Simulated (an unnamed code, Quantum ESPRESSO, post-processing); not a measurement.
# 1T-ZrS2, layer by layer, part 3 of 7

Aim: screening, gap and ionisation potential of 1T-ZrS2 against the number of layers.

Quantum ESPRESSO 7.5; plane-wave DFT, PBE, GBRV ultrasoft pseudopotentials; geometry by the unnamed code with PAW datasets.

So far. Step 3 (Self-consistent run, 1 layer: no field): The run needed 13 iterations to bring the estimated error under 1e-09 Ry; the largest force on any atom, held or free, is 0.01 eV/Å. Step 6 (Electrostatic potential, 1 layer): The slope in the vacuum is 0.100 eV/Å for an applied 0.10 V/Å, as it should be.

## Step 7: Band structure, 1 layer: no field

A bands run reads the converged density and follows the path given under K_POINTS.

Input file n1.f0.bands.in:

```
&control
  prefix = 'n1.f0.bands'
  outdir = './out'
  pseudo_dir = './pseudo'
  calculation = 'bands'
  tefield = .true.
  dipfield = .true.
/
&system
  ibrav = 0
  nat = 3
  ntyp = 2
  ecutwfc = 40
  ecutrho = 200
  occupations = 'smearing'
  smearing = 'fd'
  degauss = 0.004
  edir = 3
  emaxpos = 0.97
  eopreg = 0.04
  eamp = 0.0
  nbnd = 16
/
&electrons
  conv_thr = 1e-07
  mixing_beta = 0.4
  electron_maxstep = 120
  mixing_mode = 'local-TF'
/
ATOMIC_SPECIES
  S   32.0600  s_pbe_v1.4.uspp.F.UPF
  Zr  91.2240  zr_pbe_v1.uspp.F.UPF
CELL_PARAMETERS angstrom
  3.68624887370482 0.00000000000000 0.00000000000000
  -1.84312443685241 3.19238516930015 0.00000000000000
  0.00000000000000 0.00000000000000 20.15080413020000
ATOMIC_POSITIONS crystal
  S   0.666666666667 0.333333333333 0.428147113286
  Zr  0.000000000000 -0.000000000000 0.500000013731
  S   0.333333333333 0.666666666667 0.571852872984
K_POINTS crystal_b
4
  0.0000000000 0.0000000000 0.0000000000 12
  0.5000000000 0.0000000000 0.0000000000 12
  0.3333333333 0.3333333333 0.0000000000 12
  0.0000000000 0.0000000000 0.0000000000 1
```

On the command line:

```bash
$ cp -r out/n1.f0.save out/n1.f0.bands.save
$ cp out/n1.f0.xml out/n1.f0.bands.xml
$ OMP_NUM_THREADS=1 mpirun -n 4 pw.x -nk 4 -in n1.f0.bands.in > n1.f0.bands.out
```

The program printed:

```text
[banner, memory and clock lines left out]
Program PWSCF v.7.5 starts

          URL

     Presently no symmetry can be used with electric field

     Atomic positions and unit cell read from directory:
     ./out/n1.f0.bands.save/

     G-vector sticks info

     bravais-lattice index     =            0
     lattice parameter (alat)  =       6.9660  a.u.
     unit-cell volume          =    1600.2540 (a.u.)^3
     number of atoms/cell      =            3
     number of atomic types    =            2
     number of electrons       =        24.00
     number of Kohn-Sham states=           16
     kinetic-energy cutoff     =      40.0000  Ry
     charge density cutoff     =     200.0000  Ry
     Exchange-correlation= SLA  PW   PBE  PBE
                           (   1   4   3   4   0   0   0)

     celldm(1)=   6.966001  celldm(2)=   0.000000  celldm(3)=   0.000000
     celldm(4)=   0.000000  celldm(5)=   0.000000  celldm(6)=   0.000000

     crystal axes: (cart. coord. in units of alat)
               a(1) = (   1.000000   0.000000   0.000000 )
               a(2) = (  -0.500000   0.866025   0.000000 )
               a(3) = (   0.000000   0.000000   5.466480 )

     reciprocal axes: (cart. coord. in units 2 pi/alat)
               b(1) = (  1.000000  0.577350 -0.000000 )
               b(2) = (  0.000000  1.154701  0.000000 )
               b(3) = (  0.000000 -0.000000  0.182933 )

     PseudoPot. # 1 for S  read from file:
     ./pseudo/s_pbe_v1.4.uspp.F.UPF
     Pseudo is Ultrasoft + core correction, Zval =  6.0
     Generated by new atomic code, or converted to UPF format
     Using radial grid of  907 points,  6 beta functions with:
                l(1) =   0
                l(2) =   0
                l(3) =   1
                l(4) =   1
                l(5) =   2
                l(6) =   2
     Q(r) pseudized with  8 coefficients,  rinner =    1.300   1.300   1.300
                                                       1.300   1.300

     PseudoPot. # 2 for Zr read from file:
     ./pseudo/zr_pbe_v1.uspp.F.UPF
     Pseudo is Ultrasoft + core correction, Zval = 12.0
     Generated by new atomic code, or converted to UPF format
     Using radial grid of  887 points,  6 beta functions with:
                l(1) =   0
                l(2) =   0
                l(3) =   1
                l(4) =   1
                l(5) =   2
                l(6) =   2
     Q(r) pseudized with  6 coefficients,  rinner =    1.200   1.200   1.200
                                                       1.200   1.200

     atomic species   valence    mass     pseudopotential
     S                 6.00    32.06000     S ( 1.00)
     Zr               12.00    91.22400     Zr( 1.00)

     No symmetry found

   Cartesian axes

     site n.     atom                  positions (alat units)
         1        S      tau(   1) = (   0.5000000   0.2886751   2.3404574  )
         2        Zr     tau(   2) = (   0.0000000   0.0000000   2.7332399  )
         3        S      tau(   3) = (  -0.0000000   0.5773503   3.1260220  )

     number of k points=    37  Fermi-Dirac smearing, width (Ry)=  0.0040
                       cart. coord. in units 2pi/alat
        k(    1) = (   0.0000000   0.0000000   0.0000000), wk =   0.0540541
        k(    2) = (   0.0416667   0.0240563   0.0000000), wk =   0.0540541
        k(    3) = (   0.0833333   0.0481125   0.0000000), wk =   0.0540541
        k(    4) = (   0.1250000   0.0721688   0.0000000), wk =   0.0540541
        k(    5) = (   0.1666667   0.0962250   0.0000000), wk =   0.0540541
        k(    6) = (   0.2083333   0.1202813   0.0000000), wk =   0.0540541
        k(    7) = (   0.2500000   0.1443376   0.0000000), wk =   0.0540541
        k(    8) = (   0.2916667   0.1683938   0.0000000), wk =   0.0540541
        k(    9) = (   0.3333333   0.1924501   0.0000000), wk =   0.0540541
        k(   10) = (   0.3750000   0.2165064   0.0000000), wk =   0.0540541
        k(   11) = (   0.4166667   0.2405626   0.0000000), wk =   0.0540541
        k(   12) = (   0.4583333   0.2646189   0.0000000), wk =   0.0540541
        k(   13) = (   0.5000000   0.2886751   0.0000000), wk =   0.0540541
        k(   14) = (   0.4861111   0.3127314   0.0000000), wk =   0.0540541
        k(   15) = (   0.4722222   0.3367877   0.0000000), wk =   0.0540541
        k(   16) = (   0.4583333   0.3608439   0.0000000), wk =   0.0540541
        k(   17) = (   0.4444444   0.3849002   0.0000000), wk =   0.0540541
        k(   18) = (   0.4305556   0.4089564   0.0000000), wk =   0.0540541
        k(   19) = (   0.4166667   0.4330127   0.0000000), wk =   0.0540541
        k(   20) = (   0.4027778   0.4570690   0.0000000), wk =   0.0540541
        k(   21) = (   0.3888889   0.4811252   0.0000000), wk =   0.0540541
        k(   22) = (   0.3750000   0.5051815   0.0000000), wk =   0.0540541
        k(   23) = (   0.3611111   0.5292377   0.0000000), wk =   0.0540541
        k(   24) = (   0.3472222   0.5532940   0.0000000), wk =   0.0540541
        k(   25) = (   0.3333333   0.5773503   0.0000000), wk =   0.0540541
        k(   26) = (   0.3055556   0.5292377   0.0000000), wk =   0.0540541
        k(   27) = (   0.2777778   0.4811252   0.0000000), wk =   0.0540541
        k(   28) = (   0.2500000   0.4330127   0.0000000), wk =   0.0540541
        k(   29) = (   0.2222222   0.3849002   0.0000000), wk =   0.0540541
        k(   30) = (   0.1944444   0.3367877   0.0000000), wk =   0.0540541
        k(   31) = (   0.1666667   0.2886751   0.0000000), wk =   0.0540541
        k(   32) = (   0.1388889   0.2405626   0.0000000), wk =   0.0540541
        k(   33) = (   0.1111111   0.1924501   0.0000000), wk =   0.0540541
        k(   34) = (   0.0833333   0.1443376   0.0000000), wk =   0.0540541
        k(   35) = (   0.0555556   0.0962250   0.0000000), wk =   0.0540541
        k(   36) = (   0.0277778   0.0481125   0.0000000), wk =   0.0540541
        k(   37) = (   0.0000000   0.0000000   0.0000000), wk =   0.0540541

     Dense  grid:    76599 G-vectors     FFT dimensions: (  32,  32, 180)

     Smooth grid:    54555 G-vectors     FFT dimensions: (  30,  30, 160)

     The potential is recalculated from file :
     ./out/n1.f0.bands.save/charge-density

     negative rho (up, down):  6.373E-02 0.000E+00

     Adding external electric field

     Computed dipole along edir(3) :
        Dipole                0.0000 Ry au,          0.0000 Debye
        Dipole field          0.0000 Ry au,

        Potential amp.       -0.0000 Ry
        Total length         36.5563 bohr

     Starting wfcs are   21 randomized atomic wfcs

     Band Structure Calculation
     Davidson diagonalization with overlap

     ethr =  4.17E-10,  avg # of iterations = 37.2

     End of band structure calculation

          k = 0.0000 0.0000 0.0000 (  6707 PWs)   bands (ev):

   -51.5113 -29.5641 -29.4177 -29.4177 -14.9479 -13.8058  -6.2509  -5.2054
    -5.2054  -3.3902  -2.6102  -2.6102  -0.9143  -0.9143   0.0301   2.6227

          k = 0.0417 0.0241 0.0000 (  6739 PWs)   bands (ev):

   -51.5110 -29.5632 -29.4220 -29.4186 -14.9304 -13.8086  -6.2290  -5.2450
    -5.1945  -3.3445  -2.7383  -2.6659  -0.8850  -0.8472   0.0541   2.5026

          k = 0.0833 0.0481 0.0000 (  6764 PWs)   bands (ev):

   -51.5101 -29.5605 -29.4346 -29.4213 -14.8787 -13.8168  -6.1648  -5.3456
    -5.1629  -3.2336  -3.0618  -2.8070  -0.8431  -0.6732   0.1266   2.2622

          k = 0.1250 0.0722 0.0000 (  6766 PWs)   bands (ev):

   -51.5087 -29.5562 -29.4546 -29.4256 -14.7959 -13.8296  -6.0625  -5.4709
    -5.1149  -3.5012  -3.0916  -2.9857  -0.8430  -0.4435   0.2391   2.0319

          k = 0.1667 0.0962 0.0000 (  6760 PWs)   bands (ev):

   -51.5069 -29.5507 -29.4804 -29.4312 -14.6866 -13.8455  -5.9352  -5.5852
    -5.0575  -3.9665  -3.1655  -2.9914  -0.8908  -0.1996   0.3721   1.8795

          k = 0.2083 0.1203 0.0000 (  6786 PWs)   bands (ev):

   -51.5048 -29.5446 -29.5100 -29.4377 -14.5582 -13.8616  -5.8389  -5.6297
    -5.0004  -4.4189  -3.3230  -2.9612  -0.9707   0.0306   0.5079   1.8494

          k = 0.2500 0.1443 0.0000 (  6808 PWs)   bands (ev):

   -51.5025 -29.5456 -29.5339 -29.4447 -14.4215 -13.8731  -5.8715  -5.5395
    -4.9541  -4.7973  -3.4435  -3.0189  -1.0644   0.2305   0.6341   1.9619

          k = 0.2917 0.1684 0.0000 (  6838 PWs)   bands (ev):

   -51.5002 -29.5750 -29.5291 -29.4516 -14.2929 -13.8708  -5.9759  -5.4899
    -4.9735  -4.9271  -3.5203  -3.1555  -1.1562   0.3938   0.7454   2.2059

          k = 0.3333 0.1925 0.0000 (  6836 PWs)   bands (ev):

   -51.4981 -29.6040 -29.5228 -29.4581 -14.1957 -13.8399  -6.1589  -5.5235
    -4.9216  -4.9033  -3.5556  -3.3388  -1.2372   0.5224   0.8419   2.5461

          k = 0.3750 0.2165 0.0000 (  6838 PWs)   bands (ev):

   -51.4963 -29.6289 -29.5172 -29.4636 -14.1449 -13.7750  -6.3864  -5.5022
    -4.9319  -4.7821  -3.5607  -3.5212  -1.3046   0.6214   0.9225   2.8094

          k = 0.4167 0.2406 0.0000 (  6836 PWs)   bands (ev):

   -51.4949 -29.6480 -29.5129 -29.4679 -14.1274 -13.6998  -6.5864  -5.4244
    -4.9485  -4.7212  -3.6506  -3.5507  -1.3572   0.6939   0.9837   2.8944

          k = 0.4583 0.2646 0.0000 (  6852 PWs)   bands (ev):

   -51.4940 -29.6599 -29.5102 -29.4705 -14.1234 -13.6434  -6.7183  -5.3295
    -4.9624  -4.7414  -3.7046  -3.5390  -1.3919   0.7392   1.0215   2.9514

          k = 0.5000 0.2887 0.0000 (  6880 PWs)   bands (ev):

   -51.4937 -29.6640 -29.5092 -29.4715 -14.1230 -13.6228  -6.7641  -5.2812
    -4.9677  -4.7703  -3.7143  -3.5341  -1.4043   0.7547   1.0341   2.9714

          k = 0.4861 0.3127 0.0000 (  6845 PWs)   bands (ev):

   -51.4937 -29.6633 -29.5092 -29.4727 -14.1194 -13.6246  -6.7553  -5.3016
    -4.9490  -4.7672  -3.7146  -3.5704  -1.3753   0.7512   1.0253   2.9367

          k = 0.4722 0.3368 0.0000 (  6847 PWs)   bands (ev):

   -51.4936 -29.6615 -29.5089 -29.4763 -14.1089 -13.6298  -6.7290  -5.3515
    -4.9036  -4.7581  -3.7163  -3.6722  -1.2946   0.7416   0.9991   2.8510

          k = 0.4583 0.3608 0.0000 (  6837 PWs)   bands (ev):

   -51.4934 -29.6584 -29.5085 -29.4822 -14.0917 -13.6384  -6.6855  -5.4144
    -4.8468  -4.7447  -3.8227  -3.7213  -1.1771   0.7287   0.9565   2.7442

          k = 0.4444 0.3849 0.0000 (  6849 PWs)   bands (ev):

   -51.4932 -29.6541 -29.5079 -29.4901 -14.0684 -13.6501  -6.6256  -5.4804
    -4.7864  -4.7302  -4.0019  -3.7324  -1.0381   0.7154   0.8996   2.6363

          k = 0.4306 0.4090 0.0000 (  6841 PWs)   bands (ev):

   -51.4930 -29.6487 -29.5072 -29.4999 -14.0400 -13.6647  -6.5500  -5.5442
    -4.7253  -4.7235  -4.1878  -3.7527  -0.8897   0.7044   0.8311   2.5397

          k = 0.4167 0.4330 0.0000 (  6851 PWs)   bands (ev):

   -51.4927 -29.6423 -29.5111 -29.5064 -14.0076 -13.6817  -6.4600  -5.6026
    -4.7487  -4.6644  -4.3465  -3.7845  -0.7407   0.6962   0.7553   2.4631

          k = 0.4028 0.4571 0.0000 (  6849 PWs)   bands (ev):

   -51.4924 -29.6349 -29.5235 -29.5057 -13.9722 -13.7009  -6.3570  -5.6535
    -4.8476  -4.6036  -4.4299  -3.8291  -0.5980   0.6777   0.6892   2.4138

          k = 0.3889 0.4811 0.0000 (  6859 PWs)   bands (ev):

   -51.4921 -29.6266 -29.5365 -29.5049 -13.9356 -13.7216  -6.2427  -5.6954
    -5.0119  -4.5427  -4.4417  -3.8860  -0.4681   0.6059   0.6802   2.3979

          k = 0.3750 0.5052 0.0000 (  6851 PWs)   bands (ev):

   -51.4919 -29.6175 -29.5498 -29.5042 -13.8992 -13.7435  -6.1192  -5.7277
    -5.1966  -4.4820  -4.4240  -3.9527  -0.3588   0.5498   0.6651   2.4190

          k = 0.3611 0.5292 0.0000 (  6831 PWs)   bands (ev):

   -51.4917 -29.6078 -29.5629 -29.5037 -13.8649 -13.7658  -5.9891  -5.7501
    -5.3776  -4.4236  -4.3987  -4.0239  -0.2789   0.5204   0.6408   2.4776

          k = 0.3472 0.5533 0.0000 (  6857 PWs)   bands (ev):

   -51.4916 -29.5976 -29.5754 -29.5033 -13.8345 -13.7882  -5.8579  -5.7628
    -5.5415  -4.3754  -4.3753  -4.0876  -0.2344   0.5254   0.6063   2.5706

          k = 0.3333 0.5774 0.0000 (  6867 PWs)   bands (ev):

   -51.4915 -29.5869 -29.5869 -29.5032 -13.8099 -13.8098  -5.7668  -5.7667
    -5.6439  -4.3597  -4.3596  -4.1166  -0.2219   0.5620   0.5620   2.6914

          k = 0.3056 0.5292 0.0000 (  6863 PWs)   bands (ev):

   -51.4917 -29.6053 -29.5648 -29.5038 -13.8494 -13.7845  -5.9446  -5.7550
    -5.4206  -4.4543  -4.3649  -4.0219  -0.2468   0.4509   0.6784   2.4523

          k = 0.2778 0.4811 0.0000 (  6873 PWs)   bands (ev):

   -51.4925 -29.6156 -29.5427 -29.5056 -13.8806 -13.8001  -6.0636  -5.7341
    -5.1716  -4.5597  -4.4290  -3.8457  -0.2850   0.3208   0.7830   2.2768

          k = 0.2500 0.4330 0.0000 (  6873 PWs)   bands (ev):

   -51.4937 -29.6162 -29.5224 -29.5077 -13.9012 -13.8621  -6.0668  -5.7278
    -4.9823  -4.5861  -4.5367  -3.6417  -0.3289   0.1816   0.8618   2.1508

          k = 0.2222 0.3849 0.0000 (  6879 PWs)   bands (ev):

   -51.4955 -29.6066 -29.5175 -29.4975 -13.9686 -13.9099  -5.9580  -5.7449
    -4.9386  -4.6044  -4.5070  -3.4267  -0.3859   0.0412   0.9329   2.0393

          k = 0.1944 0.3368 0.0000 (  6873 PWs)   bands (ev):

   -51.4978 -29.5876 -29.5233 -29.4796 -14.1105 -13.9075  -5.7677  -5.7623
    -5.0737  -4.5737  -4.3326  -3.2207  -0.4430  -0.0930   0.9679   1.9596

          k = 0.1667 0.2887 0.0000 (  6857 PWs)   bands (ev):

   -51.5003 -29.5610 -29.5308 -29.4632 -14.2744 -13.8958  -5.7698  -5.5775
    -5.2063  -4.5203  -4.0883  -3.0519  -0.4828  -0.2162   0.9026   1.9752

          k = 0.1389 0.2406 0.0000 (  6809 PWs)   bands (ev):

   -51.5030 -29.5388 -29.5293 -29.4492 -14.4449 -13.8779  -5.7328  -5.6454
    -5.1304  -4.3921  -3.7981  -2.9528  -0.5058  -0.3326   0.7378   2.0899

          k = 0.1111 0.1925 0.0000 (  6799 PWs)   bands (ev):

   -51.5056 -29.5467 -29.4961 -29.4378 -14.6071 -13.8571  -5.8288  -5.6500
    -5.0720  -4.0825  -3.4846  -2.9476  -0.5300  -0.4585   0.5305   1.9730

          k = 0.0833 0.1443 0.0000 (  6781 PWs)   bands (ev):

   -51.5079 -29.5538 -29.4651 -29.4289 -14.7478 -13.8370  -6.0016  -5.5267
    -5.1004  -3.6398  -3.1769  -3.0311  -0.6044  -0.5824   0.3272   2.0096

          k = 0.0556 0.0962 0.0000 (  6775 PWs)   bands (ev):

   -51.5098 -29.5593 -29.4399 -29.4226 -14.8562 -13.8204  -6.1366  -5.3826
    -5.1513  -3.1899  -3.1696  -2.8862  -0.7534  -0.6880   0.1626   2.2053

          k = 0.0278 0.0481 0.0000 (  6759 PWs)   bands (ev):

   -51.5109 -29.5629 -29.4234 -29.4189 -14.9245 -13.8095  -6.2218  -5.2573
    -5.1909  -3.3302  -2.7764  -2.6856  -0.8694  -0.8339   0.0623   2.4711

          k = 0.0000 0.0000 0.0000 (  6707 PWs)   bands (ev):

   -51.5113 -29.5641 -29.4177 -29.4177 -14.9479 -13.8058  -6.2509  -5.2054
    -5.2054  -3.3902  -2.6102  -2.6102  -0.9143  -0.9143   0.0301   2.6227

     XML data file, pseudopotentials, collected wavefunctions

```

Numbers from this step:

* dipole along the normal: 0 e·Å
* valence top, on the run's zero: -2.610 eV
* conduction bottom, on the run's zero: -1.404 eV

Band numbers count within the set of bands kept for display. Electronic bands along the path, in eV, zero at the highest filled level of the SCF mesh; v1 is the highest filled band, c1 the lowest empty one:

| point | v4 | v3 | v2 | v1 | c1 | c2 | c3 | c4 |
| --- | --- | --- | --- | --- | --- | --- | --- | --- |
| Γ | -2.60 | -0.78 | 0.00 | 0.00 | 1.70 | 1.70 | 2.64 | 5.23 |
| halfway | -2.34 | -2.19 | -0.83 | -0.41 | 1.55 | 2.84 | 3.24 | 4.57 |
| M | -2.36 | -2.16 | -1.10 | -0.92 | 1.21 | 3.36 | 3.64 | 5.58 |
| halfway | -2.14 | -2.05 | -1.74 | -1.17 | 1.87 | 3.31 | 3.37 | 5.07 |
| K | -3.03 | -1.75 | -1.75 | -1.51 | 2.39 | 3.17 | 3.17 | 5.30 |
| halfway | -2.60 | -1.91 | -1.48 | -0.44 | 2.13 | 2.39 | 3.51 | 4.59 |
| Γ | -2.60 | -0.78 | 0.00 | 0.00 | 1.70 | 1.70 | 2.64 | 5.23 |

The electronic bands as a text plot (rows in eV, shown from -4.2 to 4.5 only):

```
    4.3 |        +
    3.9 |
    3.6 |             +++++++++++++         ++++++++++
    3.2 |        +++++++++++++++++++++++++++          ++++
    2.8 |   +++++ ++++                      ++++          ++++++
    2.5 |+++   +++                     +++++++  ++++++          +
    2.1 |    ++                     +++       ++++++++++++++
    1.8 |+++++++++                ++                        +++++
    1.4 |         +++++++++   ++++
    1.0 |                  +++
    0.7 |
    0.3 |
    0.0 |****                                                 ***
   -0.4 |   **********                              **********
   -0.7 |******  ********                       ****    *********
   -1.1 |             ****************      ****      **  **
   -1.5 |      **                **   ******        **  **
   -1.8 |        *                 *********************
   -2.2 |         *******************           **
   -2.5 |*********  **       **      **     ****  ***************
   -2.9 |   *****************  ******  *****        **********
   -3.3 |      *******               ***********************
   -3.6 |******       ***           ***     ****            *****
   -4.0 |                ***********
         Γ                   M           K                      Γ
```

Along this path the valence top lies at Γ and the conduction bottom at M.

## Step 8: Polarisability from the dipole between 0 and 0.1 V/A, 1 layer

Read from the output:

| Property | Result |
| --- | --- |
| change of slope in the vacuum | 0.10000 eV/Å |
| polarisability a cell | 4.401 Å³ |
| sheet polarisability 4πα/A | 4.700 Å |

The change of the potential energy, second field less first by z:

| z (Å) | change of the potential energy, second field less first (eV) |
| --- | --- |
| 0 | -0.386 |
| 1 | -0.672 |
| 2 | -0.572 |
| 3 | -0.472 |
| 4 | -0.372 |
| 5 | -0.272 |
| 6 | -0.173 |
| 7 | -0.0797 |
| 8 | -0.0198 |
| 9 | -0.00677 |
| 10 | -6.8e-4 |
| 11 | 0.00589 |
| 12 | 0.0157 |
| 13 | 0.0673 |
| 14 | 0.159 |
| 15 | 0.258 |
| 16 | 0.358 |
| 17 | 0.458 |
| 18 | 0.558 |
| 19 | 0.658 |
| 20 | -0.112 |

[end of part 3 of 7]

[Logs are printed without paths, hosts, clocks, repeated set-up lines and the standing remarks that a program may print on its own settings, such as how far it seeks lower states.]

[Hosts, paths, dates, database ids (printed as entryN), source tags and the programs' standing remarks are cut or masked in the printed files.]

[Maps of the electrostatic potential energy from the unnamed code leave out the sawtooth potential of an applied field or a dipole correction, so their vacuum need not be flat; planar profiles and work functions include it.]
